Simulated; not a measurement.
## Stack of 1T-SnO2 under 2H-NbOSe, unshifted in a perpendicular field

What dipole does a perpendicular field induce in the stack of 1T-SnO2 under 2H-NbOSe, unshifted? A positive field points along +c.

Main program and level: unnamed code; plane-wave DFT, PBE-D4, built-in PAW.

### Step 1. Set-up

The cell holds 6 atoms: 3 O, 1 Sn, 1 Se and 1 Nb. Cell: a = 3.215 Å, b = 3.215 Å, c = 46.648 Å, α = 90.0°, β = 90.0°, γ = 120.0°. Regions: layer 1: 1T-SnO2, 3 atoms (2 O and 1 Sn); layer 2: 2H-NbOSe, 3 atoms (1 Se, 1 Nb and 1 O). Vacuum lies along c.

### Step 2. Relaxation

The starting cell is a guess, so the in-plane lattice and the atoms are relaxed first, with the slab cut off from its images along the normal.

input.yaml reads:

```yaml
crystal:
  lattice:
    - [3.215116, 0.0, 0.0]
    - [-1.607558, 2.7843721321, 0.0]
    - [0.0, 0.0, 46.6481414529]
  atoms:
    - { symbol: O, position: [0.6666666667, 0.3333333333, 0.4158793769] }
    - { symbol: Sn, position: [0.0, 0.0, 0.4350532853] }
    - { symbol: O, position: [0.3333333333, 0.6666666667, 0.4542271937] }
    - { symbol: Se, position: [0.3333333333, 0.6666666667, 0.5185384375] }
    - { symbol: Nb, position: [0.0, 0.0, 0.5605092619], spin: 1.0 }
    - { symbol: O, position: [0.3333333333, 0.6666666667, 0.5841206231] }
  periodic: [true, true, false]
magnetization:
  spin_polarized: true
kpoints:
  mp_grid: { grid: [12, 12, 1] }
hamiltonian:
  xc: pbe
  dispersion: d4
scf:
  occupations: { method: fermi_dirac, width: 0.05 }
  convergence: { dr2_threshold: 1.0e-09 }
relax:
  f_tol: 0.004
  max_steps: 90
  cell: {}
output:
  write_potential: true
  write_density: true
  volumetric_format: npy
```

Started as:

```sh
dft run input.yaml --threads 4 --pin off --max-ram 6144MiB --backend cpu --events-out ev --progress --plain --runs-dir out
```

Numbers of over 12 decimals in the logs are rounded to 6 here.

The program printed:

```text
Warning: relax.cell: scf.convergence.dr2_threshold = 1e-9 eV is looser than the 1.88349838443e-10 eV advised for a relaxation that steers and ends on the stress (1e-10 eV for each atom of the cell: 6, times the square of relax.cell.stress_2d_tol = 0.05 N/m over 17.8 Å (the atoms' height at the walk's start and 5 Å past either face), 2.801e-2 GPa, over a crystal's default 0.05). What an SCF threshold leaves in a stress goes as its square root, and in the free energy as the threshold itself, and one threshold admits the most on a small cell: [figures from the program's tests cut] Set scf.convergence.dr2_threshold to 1.88349838443e-10 eV or tighter. [rest of the remark cut]
Engine: dft, aarch64-unknown-linux-gnu
Pseudopotentials: kind: paw
Pseudopotential: O, paw, valence charge 6, recommended cutoff 420 eV (normal), O.paw
Pseudopotential: Sn, paw, valence charge 14, recommended cutoff 420 eV (normal), Sn.paw
Pseudopotential: Se, paw, valence charge 16, recommended cutoff 420 eV (normal), Se.paw
Pseudopotential: Nb, paw, valence charge 13, recommended cutoff 420 eV (normal), Nb.paw
Functional definition: PBE
  parameter kappa = 0.804
  parameter beta = 0.066725
  exchange = pbe_x(kappa = kappa, mu = beta*pi^2/3)
  correlation = pbe_c(beta = beta)
Crystal: 6 atoms, lattice volume = 417.598 Å³
Basis set: ecut = 420 eV, 8327 PW (Γ), exchange–correlation on 48×48×640 points (8 copies of the dense FFT grid, shifted against one another)
Bands: 38, of which v1, the nominal top of the filled ones, is band 31 counted from 1 (30 counted from 0)
Symmetry: 6 space group operations
Space group: P3m1 (ITA 156), of the structure as read, at distance tolerance 7.5e-5 Å
Magnetic group: BNS 156.49 (UNI 1279), of the structure as read, at distance tolerance 7.5e-5 Å
k-points: 19 of 144 (time reversal used)
Non-local potential: O, projectors of the file, l = 0: 2, l = 1: 2, l = 2: 1
Non-local potential: Sn, projectors of the file, l = 0: 2, l = 1: 2, l = 2: 2, l = 3: 2
Non-local potential: Se, projectors of the file, l = 0: 2, l = 1: 2, l = 2: 3, l = 3: 1
Non-local potential: Nb, projectors of the file, l = 0: 3, l = 1: 2, l = 2: 2, l = 3: 1
PAW form: soft (Blöchl's): semilocal exchange-correlation on the pseudo side does not see the compensation charge
PAW one-centre angular grid: O, 110 points (default); XC on 64 Gauss nodes
PAW one-centre angular grid: Sn, 590 points (default); XC on 64 Gauss nodes
PAW one-centre angular grid: Se, 590 points (default); XC on 64 Gauss nodes
PAW one-centre angular grid: Nb, 590 points (default); XC on 64 Gauss nodes
Starting moments: Σ|m| = 1 μB on 1 of 6 sites
Initial wavefunctions: pseudopotential atomic-orbital guess
Functional: x = pbe(κ = 0.804, μ = 0.219515), c = pbe(β = 0.066725)
SCF iter   1: F=—  HF=-17755.101567 eV  |F-HF|=—  |Δ(HF+E_count)|=         —  Δρ=3.44e-2 (↑3.44e-2 ↓3.33e-2)  dr2=2.18e1  dr2_m=2.99e-2  M=0.871 μB ∫|m|=0.934 μB  β_m=0.30  ethr=3.10e-3  ⟨swp⟩=16.2  Hψ=10054  notcnv=0  defer=4
Mixer restart at iter 1: flushing history
preconditioner: auto → LDOS  [metal: Δε(μ)=0.022 eV  Ē_g=14.992 eV  σ=0.050 eV  W_gap=0.11  n_scr=28 (ndim 8)  ℏωp=11.9 eV  f_vac=0.761  D(μ)=1.54/eV (n_scr^D=12)]
spin=Collinear: LDOS preconditioning applied to the charge; magnetization (m = ρ↑ − ρ↓) channel mixes plain (no charge-response kernel on spin).
SCF iter   2: F=—  HF=-17750.909661 eV  |F-HF|=—  |Δ(HF+E_count)|=    4.19e0  Δρ=1.66e-2 (↑1.66e-2 ↓1.56e-2)  dr2=5.67e0  dr2_m=1.42e-2  M=0.836 μB ∫|m|=0.906 μB  β_m=0.41  ethr=3.10e-3  ⟨swp⟩=4.3  Hψ=3909  notcnv=0  defer=45
SCF iter   3: F=—  HF=-17750.040509 eV  |F-HF|=—  |Δ(HF+E_count)|=   8.69e-1  Δρ=5.30e-3 (↑5.30e-3 ↓5.11e-3)  dr2=3.58e-1  dr2_m=3.66e-3  M=0.784 μB ∫|m|=0.857 μB  β_m=0.51  ethr=3.10e-3  ⟨swp⟩=3.4  Hψ=3526  notcnv=0  defer=48
SCF iter   4: F=—  HF=-17750.063869 eV  |F-HF|=—  |Δ(HF+E_count)|=   2.34e-2  Δρ=1.57e-3 (↑1.46e-3 ↓1.57e-3)  dr2=1.56e-2  dr2_m=1.28e-3  M=0.764 μB ∫|m|=0.819 μB  β_m=0.62  ethr=5.87e-4  ⟨swp⟩=3.2  Hψ=2998  notcnv=0  defer=47
SCF iter   5: F=—  HF=-17750.075770 eV  |F-HF|=—  |Δ(HF+E_count)|=         —  Δρ=6.05e-4 (↑5.73e-4 ↓6.05e-4)  dr2=2.62e-3  dr2_m=9.27e-4  M=0.750 μB ∫|m|=0.777 μB  β_m=0.62  ethr=2.55e-5  ⟨swp⟩=3.5  Hψ=3515  notcnv=0  defer=47
SCF iter   6: F=—  HF=-17750.076399 eV  |F-HF|=—  |Δ(HF+E_count)|=   6.28e-4  Δρ=3.70e-4 (↑3.17e-4 ↓3.70e-4)  dr2=8.69e-4  dr2_m=2.63e-4  M=0.750 μB ∫|m|=0.772 μB  β_m=0.63  ethr=4.29e-6  ⟨swp⟩=3.2  Hψ=2699  notcnv=0  defer=47
SCF iter   7: F=—  HF=-17750.076537 eV  |F-HF|=—  |Δ(HF+E_count)|=   1.38e-4  Δρ=2.45e-4 (↑2.38e-4 ↓2.45e-4)  dr2=6.33e-4  dr2_m=1.04e-4  M=0.750 μB ∫|m|=0.771 μB  β_m=0.60  ethr=1.43e-6  ⟨swp⟩=3.7  Hψ=2522  notcnv=0  defer=47
SCF iter   8: F=—  HF=-17750.076581 eV  |F-HF|=—  |Δ(HF+E_count)|=   4.45e-5  Δρ=9.82e-5 (↑9.82e-5 ↓8.91e-5)  dr2=2.24e-4  dr2_m=1.68e-5  M=0.750 μB ∫|m|=0.769 μB  β_m=0.51  ethr=1.04e-6  ⟨swp⟩=3.2  Hψ=2379  notcnv=0  defer=47
SCF iter   9: F=—  HF=-17750.076574 eV  |F-HF|=—  |Δ(HF+E_count)|=   7.22e-6  Δρ=2.68e-5 (↑2.68e-5 ↓2.39e-5)  dr2=1.60e-6  dr2_m=1.67e-6  M=0.751 μB ∫|m|=0.769 μB  β_m=0.72  ethr=3.67e-7  ⟨swp⟩=3.1  Hψ=2274  notcnv=0  defer=47
SCF iter  10: F=—  HF=-17750.076582 eV  |F-HF|=—  |Δ(HF+E_count)|=   7.88e-6  Δρ=8.49e-6 (↑8.42e-6 ↓8.49e-6)  dr2=1.10e-6  dr2_m=1.27e-7  M=0.751 μB ∫|m|=0.769 μB  β_m=0.64  ethr=2.62e-9  ⟨swp⟩=4.2  Hψ=3798  notcnv=0  defer=47
SCF iter  11: F=—  HF=-17750.076582 eV  |F-HF|=—  |Δ(HF+E_count)|=   1.71e-7  Δρ=3.15e-6 (↑2.86e-6 ↓3.15e-6)  dr2=6.23e-8  dr2_m=1.54e-8  M=0.751 μB ∫|m|=0.769 μB  β_m=0.62  ethr=1.80e-9  ⟨swp⟩=2.8  Hψ=2596  notcnv=0  defer=47
SCF iter  12: F=—  HF=-17750.076582 eV  |F-HF|=—  |Δ(HF+E_count)|=   1.44e-7  Δρ=1.48e-6 (↑1.47e-6 ↓1.48e-6)  dr2=1.89e-8  dr2_m=2.72e-9  M=0.751 μB ∫|m|=0.769 μB  β_m=0.58  ethr=1.02e-10  ⟨swp⟩=3.8  Hψ=3435  notcnv=0  defer=47
SCF iter  13: F=—  HF=-17750.076582 eV  |F-HF|=—  |Δ(HF+E_count)|=   8.86e-8  Δρ=6.57e-7 (↑5.86e-7 ↓6.57e-7)  dr2=2.33e-9  dr2_m=6.51e-10  M=0.751 μB ∫|m|=0.769 μB  β_m=0.64  ethr=3.10e-11  ⟨swp⟩=3.2  Hψ=2827  notcnv=0  defer=47
SCF iter  14: F=-17750.076582 eV  HF=-17750.076582 eV  |F-HF|=1.13e-8  |Δ(HF+E_count)|=   9.41e-8  Δρ=1.91e-7 (↑1.74e-7 ↓1.91e-7)  dr2=1.64e-10  dr2_m=6.84e-11  M=0.751 μB ∫|m|=0.769 μB  ethr=1.64e-12  ⟨swp⟩=10.4  Hψ=12002  notcnv=0
SCF 1 converged in 14 iterations: F = -17750.076582 eV  dr2 = 1.64e-10
  greatest PAW one-centre occupation: 1.000 electrons in one spin orbital (limit 2), on the Se atom at site 3 (counted from 0), in its partial waves of l = 2
[...]
relax step   4: F+E_penalty+E_count = -17750.54588542 eV  Δ(F+E_penalty+E_count) = -3.437e-3 eV  max|allowed force component| = 7.734e-2 eV/Å  Δτ_max = 0.0415 Å  P = +0.175 N/m  Ω = 415.184 Å³  energy of the carried Pulay correction = +1.588e-3 eV  fix = [c, alpha, beta]  reactions: c +0.000 N/m  (12 SCF iters, accepted)
[...]
relax step   5: F+E_penalty+E_count = -17750.54624832 eV  Δ(F+E_penalty+E_count) = -3.629e-4 eV  max|allowed force component| = 2.682e-2 eV/Å  Δτ_max = 0.0273 Å  P = -0.050 N/m  Ω = 415.309 Å³  energy of the carried Pulay correction = +1.505e-3 eV  fix = [c, alpha, beta]  reactions: c -0.000 N/m  (11 SCF iters, accepted)
[...]
relax step   6: F+E_penalty+E_count = -17750.54636670 eV  Δ(F+E_penalty+E_count) = -1.184e-4 eV  max|allowed force component| = 1.351e-3 eV/Å  Δτ_max = 0.0091 Å  P = +0.004 N/m  Ω = 415.288 Å³  energy of the carried Pulay correction = +1.519e-3 eV  fix = [c, alpha, beta]  reactions: c +0.000 N/m  (9 SCF iters, accepted)
Initial wavefunctions: pseudopotential atomic-orbital guess (no wavefunctions were taken with the density)
iter 1 solved again at ethr=2.56e-7 eV; its pass at ethr=3.10e-3 eV (dr2=1.56e-4 eV) is discarded
SCF iter   1: F=—  HF=-17750.544837 eV  |F-HF|=—  |Δ(HF+E_count)|=         —  Δρ=1.02e-5 (↑1.02e-5 ↓1.01e-5)  dr2=2.67e-7  dr2_m=7.49e-10  M=0.669 μB ∫|m|=0.685 μB  β_m=0.65  ethr=2.56e-7  ⟨swp⟩=6.9  Hψ=17139  notcnv=0
preconditioner: auto → LDOS  [metal: Δε(μ)=0.035 eV  Ē_g=14.541 eV  σ=0.050 eV  W_gap=0.17  n_scr=26 (ndim 8)  ℏωp=11.9 eV  f_vac=0.762  D(μ)=2.46/eV (n_scr^D=14)]
spin=Collinear: LDOS preconditioning applied to the charge; magnetization (m = ρ↑ − ρ↓) channel mixes plain (no charge-response kernel on spin).
SCF iter   2: F=—  HF=-17750.544767 eV  |F-HF|=—  |Δ(HF+E_count)|=   7.01e-5  Δρ=4.20e-6 (↑4.20e-6 ↓4.18e-6)  dr2=1.50e-7  dr2_m=1.17e-10  M=0.669 μB ∫|m|=0.685 μB  β_m=0.47  ethr=4.37e-10  ⟨swp⟩=5.3  Hψ=4855  notcnv=0
SCF iter   3: F=—  HF=-17750.544767 eV  |F-HF|=—  |Δ(HF+E_count)|=   4.36e-8  Δρ=2.31e-6 (↑2.31e-6 ↓2.29e-6)  dr2=1.50e-8  dr2_m=5.17e-11  M=0.669 μB ∫|m|=0.685 μB  β_m=0.50  ethr=2.45e-10  ⟨swp⟩=3.0  Hψ=2327  notcnv=0
SCF iter   4: F=—  HF=-17750.544767 eV  |F-HF|=—  |Δ(HF+E_count)|=   2.95e-8  Δρ=1.03e-6 (↑1.03e-6 ↓1.02e-6)  dr2=3.64e-9  dr2_m=1.60e-11  M=0.669 μB ∫|m|=0.685 μB  β_m=0.54  ethr=2.46e-11  ⟨swp⟩=3.0  Hψ=2633  notcnv=0
SCF iter   5: F=—  HF=-17750.544767 eV  |F-HF|=—  |Δ(HF+E_count)|=   7.51e-9  Δρ=4.06e-7 (↑3.96e-7 ↓4.06e-7)  dr2=2.05e-9  dr2_m=7.86e-12  M=0.669 μB ∫|m|=0.685 μB  β_m=0.46  ethr=5.97e-12  ⟨swp⟩=3.1  Hψ=2699  notcnv=0
SCF iter   6: F=-17750.544767 eV  HF=-17750.544767 eV  |F-HF|=2.42e-9  |Δ(HF+E_count)|=   1.91e-9  Δρ=1.39e-7 (↑1.15e-7 ↓1.39e-7)  dr2=2.19e-10  dr2_m=5.06e-12  M=0.669 μB ∫|m|=0.685 μB  ethr=1.64e-12  ⟨swp⟩=16.8  Hψ=12851  notcnv=0
SCF 7 converged in 6 iterations: F = -17750.544767 eV  dr2 = 2.19e-10
relax step   7: F+E_penalty+E_count = -17750.54476666 eV  Δ(F+E_penalty+E_count) = +1.600e-3 eV  max|allowed force component| = 1.416e-3 eV/Å  Δτ_max = 0.0000 Å  P = -0.024 N/m  Ω = 415.288 Å³  fix = [c, alpha, beta]  reactions: c -0.000 N/m  stress off target by 2.42e-2 N/m on what of the cell is left free  SCF on the basis re-selected at this cell (its energy is not comparable with the rows above)  (6 SCF iters)
basis re-selected at this cell: Δ(F+E_penalty+E_count) = +1.600e-3 eV, ΔP = -0.028 N/m vs the last step (what re-selecting the basis moved, of the pressure what is left beyond the Pulay correction that the steps carried, after the strain that the cell walked since its last selection, with what the two solves' SCF thresholds leave and, on support functions, any second-order correction that the steps lacked; it is no m [...]
WARN: The output density's exchange-correlation potential varies sharply where the density is thin. Do not read a vacuum level from v_tot or v_xc, or from such a field of the output density. On a cell that repeats whose density bears no net charge and no dipole along the vacuum's axis use v_es (v_loc + v_h of the components); under efield.dipole_correction with no amplitude use v_es + v_field, which holds any externa [...]
SCF converged after 6 iterations
Magnetization: 0.6695 μB (30.8347 up, 30.1653 down)
Absolute magnetization: 0.6854 μB (∫|ρ↑−ρ↓|, with the PAW one-centre terms)
Spin contamination: 0.0041 ħ² per cell (⟨S²⟩ above its minimum at these occupations)
Per-site moments (μB) at R_I (Å): [(-4.3393339462815546e-5, 0.871063), (9.884302510654614e-6, 0.871063), (-5.937727338212395e-5, 0.872238), (0.000733059, 1.072341), (0.246067, 0.868067), (0.081913, 0.868067)]
Free energy (F): -17750.544767 eV
Harris-Foulkes:  -17750.544767 eV  (|F-HF|=2.42e-9)
Internal energy: -17750.525411 eV  (E = F + TS)
E sigma→0 (E₀):  -17750.535089 eV
Entropy (-TS):   -0.019355 eV (-3.226 meV/atom)
Fermi energy:    -5.503496 eV
--- Per-component energies (eV) ---
  E_band       = -1584.435525
  E_kinetic    = 1226.091022
  E_local      = -319142.437242  (includes V_loc(G=0)·N_el)
  E_nonlocal   = -363.099137
  E_hartree    = 158873.603440
  E_xc         = -881.214986
  E_vxc        = -687.295208  (∫ρ·V_xc dr)
  E_paw        = -9604.107581  (= ΣΔE_a)
  E_vpaw       = -364.910680  (= ΣTr[D̂ρ^β])
  E_aug_tail   = 0.006682  (compensation charges beyond the density's cutoff)
  E_ewald      = 152141.895946
  E_disp       = -1.263555  (pairwise vdW)
  E_smearing   = -0.019355  (= −TS)
  E_closure    = -0.000000  (closes the sum)
  Σ components = -17750.544767   (vs F -17750.544767, Δ=0.00e0)
--- Forces (eV/Å), atoms counted from 1 ---
  atom   1  O      0.00000000     0.00000000    -0.00008668
  atom   2  Sn     0.00000000    -0.00000000    -0.00109782
  atom   3  O      0.00000000    -0.00000000     0.00141549
  atom   4  Se     0.00000000     0.00000000    -0.00023615
  atom   5  Nb     0.00000000     0.00000000    -0.00129394
  atom   6  O      0.00000000     0.00000000     0.00129780
  max |Σ_I F_I| component: 1.30e-6 eV/Å
--- 2D stress c σ (N/m, compression-positive) ---
       -0.024224       0.000000       0.000000
       -0.000000      -0.024224      -0.000000
        0.000000      -0.000000      -0.000000
  P = ½ c Tr σ = -0.0242 N/m
--- Band table (eV; the first three rows and the last of 38) ---
  k-point 0 ↑: bands = [... 27 lower, -8.2066, -6.3785, -6.3785, -5.6298, -4.6100, -2.5644, -2.5116, -2.5116, ... 3 higher]
  k-point 1 ↑: bands = [... 27 lower, -8.1244, -6.6809, -6.4691, -5.2953, -4.7077, -2.7809, -2.5044, -2.4692, ... 3 higher]
  k-point 2 ↑: bands = [... 27 lower, -8.0721, -7.3597, -6.6544, -5.1642, -4.5110, -3.1931, -2.6681, -2.3945, ... 3 higher]
  k-point 18 ↓: bands = [... 27 lower, -8.6263, -8.5495, -7.4649, -5.4636, -3.5485, -2.1792, -2.0252, -1.2995, ... 3 higher]
  the weakly bound empty levels are not read free of the cell's end (no_gap_told)
--- Relaxed structure (6 steps of the walk, 6 accepted, 1 SCFs on fresh bases) ---
  F+E_penalty+E_count = -17750.54476666 eV   max|allowed force component| = 1.416e-3 eV/Å   (the final SCF, on the basis selected at the relaxed cell)
  cell:  # Å, volume = 415.2885 Å³
    - [3.206214, 0.0, 0]
    - [-1.603107, 2.776662, 0]
    - [0, 0, 46.6481414529]
  atoms:
    - { symbol: O, position: [0.666667, 0.333333, 0.409349] }
    - { symbol: Sn, position: [-1.6546712642338634e-17, -3.083952846216893e-17, 0.431132] }
    - { symbol: O, position: [0.333333, 0.666667, 0.453042] }
    - { symbol: Se, position: [0.333333, 0.666667, 0.525031] }
    - { symbol: Nb, position: [-8.41720165815217e-18, -3.083952846216891e-17, 0.564158] }
    - { symbol: O, position: [0.333333, 0.666667, 0.585616] }
```

Elapsed: 2.6 min, on 4 threads of Arm Neoverse V1, shared host; peak memory 1.1 GiB.

The steps of the relaxation:

| step | energy less that of the first step (eV) | largest force component (eV/Å) | volume (Å³) |
| --- | --- | --- | --- |
| 1 | 0.0000 | 2.1080 | 417.60 |
| 2 | -0.3575 | 1.4936 | 417.35 |
| 3 | -0.4659 | 0.2175 | 412.42 |
| 4 | -0.4693 | 0.0773 | 415.18 |
| 5 | -0.4697 | 0.0268 | 415.31 |
| 6 | -0.4698 | 0.0014 | 415.29 |
| 7* | -0.4682 | 0.0014 | 415.29 |

Relaxation steps marked * repeat the geometry before them on a plane-wave basis chosen anew for their cell, so energy and pressure can jump there.

The run keeps the 6 symmetry operations that it works with, so distortions that break them were not tested.

| cell as run | before | after | change |
| --- | --- | --- | --- |
| a (Å) | 3.215 | 3.206 | -0.3 % |
| b (Å) | 3.215 | 3.206 | -0.3 % |

The atoms that moved most (Å, along periodic axes as changes of fractional coordinates times the final cell, across vacuum about the mean position):

| atom | dx | dy | dz | length |
| --- | --- | --- | --- | --- |
| O1 | 0.000 | 0.000 | -0.305 | 0.305 |
| Se4 | 0.000 | 0.000 | 0.303 | 0.303 |
| Sn2 | 0.000 | 0.000 | -0.183 | 0.183 |
| Nb5 | 0.000 | 0.000 | 0.170 | 0.170 |
| O6 | 0.000 | 0.000 | 0.070 | 0.070 |
| O3 | 0.000 | 0.000 | -0.055 | 0.055 |

The relaxed structure:

```xyz
6
Lattice="3.2062 0.0000 0.0000 -1.6031 2.7767 0.0000 0.0000 0.0000 46.6481" Properties=species:S:1:pos:R:3
O     1.6031    0.9256   19.0954
Sn    0.0000    0.0000   20.1115
O     0.0000    1.8511   21.1336
Se    0.0000    1.8511   24.4917
Nb    0.0000    0.0000   26.3169
O     0.0000    1.8511   27.3179
```

This step gave:

* energy at zero smearing: -17750.5351 eV
* total moment: 0.6695 μB
* site moments: -4.34e-5, 9.88e-6, -5.94e-5, 7.33e-4, 0.2461, 0.08191 μB

Site moment by atom:

| atom | site moment (μB) |
| --- | --- |
| O1 | 0.000 |
| Sn2 | 0.000 |
| O3 | 0.000 |
| Se4 | 0.001 |
| Nb5 | 0.246 |
| O6 | 0.082 |

The lattice constant a goes from 3.215 to 3.206 Å.

(Continued in part 2 of 4.)

[Logs are printed without paths, hosts, clocks, repeated set-up lines and the standing remarks that a program may print on its own settings, such as how far it seeks lower states.]

[Hosts, paths, dates, database ids (printed as entryN), source tags and the programs' standing remarks are cut or masked in the printed files.]

[Maps of the electrostatic potential energy from the program leave out the sawtooth potential of an applied field or a dipole correction, so their vacuum need not be flat; planar profiles and work functions include it.]
